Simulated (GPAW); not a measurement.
# C2 in line between two Ru chains: current against bias, fitted and tested on a withheld row

System: C2 in line between two Ru chains, 16 Ru and 2 C in the cell. Cell as run: a = 9.000, b = 9.000, c = 38.457 Å, angles 90.0, 90.0, 90.0°, 18 atoms. From the study “C2 in line between two Ru chains: relaxation, then transmission at several levels”.

Method: GPAW LCAO, PAW setups; relaxation of the junction within the symmetry of its start, lead ends held; GPAW LCAO, PAW setups; Landauer transmission from Green's functions with principal layers (ASE), zero bias (GPAW 26.7.0). Settings shared by all rows: DZP basis, PBE, grid spacing 0.2 Å, smearing width 0.1 eV, energies (-2, 2, 0.025) eV, broadening 0.0001 eV, 1×1×2 SCF mesh, 10 k-points along the leads, period 11.25 Å, temperature 300 K. The leads kept an estimated spacing and the cell its length, so the junction may be under some tension or compression. The geometry comes from the orbital basis, which tends to overbind, and kept the symmetry of the start, so a structure of lower symmetry may lie lower. The run had no spin polarisation, so a magnetic state, which chains and small molecules with open shells often have, wasn't tested. The currents use the zero-bias T(E) throughout, which holds only while the bias is small against the distance to the nearest feature.

Current through one cell, from the zero-bias transmission. not self-consistent under bias; the bias window is split evenly.

Results; the value marked ? is withheld:

| bias (V) | current (μA) |
| --- | --- |
| 0.1 | 14.0 |
| 0.2 | 28.0 |
| 0.5 | 69.7 |
| 1 | ? |
| 1.5 | 204.5 |
| 2 | 270.6 |

**Question.** Choose a law, fit it, and give the withheld current (bias = 1 V).

**Law.** With a transmission fixed at zero bias and a window split evenly, the current is odd in the bias: the first term is the conductance and the next ones follow the change of the transmission across the window. In symbols, I = c1 V + c3 V³ + c5 V⁵, with current in μA.

**Fit.** Least squares on 5 rows gives c1 = 139.958, c3 = -2.1854 and c5 = 0.25525.

| bias (V) | computed | fit | computed − fit |
| --- | --- | --- | --- |
| 0.1 | 14.0 | 13.99 | 0.01 |
| 0.2 | 28.0 | 27.97 | 0.03 |
| 0.5 | 69.7 | 69.71 | -0.01 |
| 1.5 | 204.5 | 204.50 | 0.00 |
| 2 | 270.6 | 270.60 | 0.00 |

In this fit the linear term is a conductance of 1.81 G₀ (G₀ = 77.48 μS).

**Prediction.** At bias = 1 V the law predicts 138.03 μA. The computed value is 137.9 μA, 0.13 below the prediction (0.1 % of it). The row lies between fitted rows, so this is an interpolation. The miss is 9.5 times the rms residual of the fit, 0.01.

Cost of the run (GPAW, transmission, PBE, LCAO, Ru8C, 18 atoms, k-mesh 1×1×2, basis dzp, transverse mesh 1×1): 5.4 min of wall time on 1 thread of Intel Xeon Platinum 8375C at 2.90GHz (Ice Lake), shared host.

[Hosts, paths, dates, database ids (printed as entryN), source tags and the programs' standing remarks are cut or masked in the printed files.]
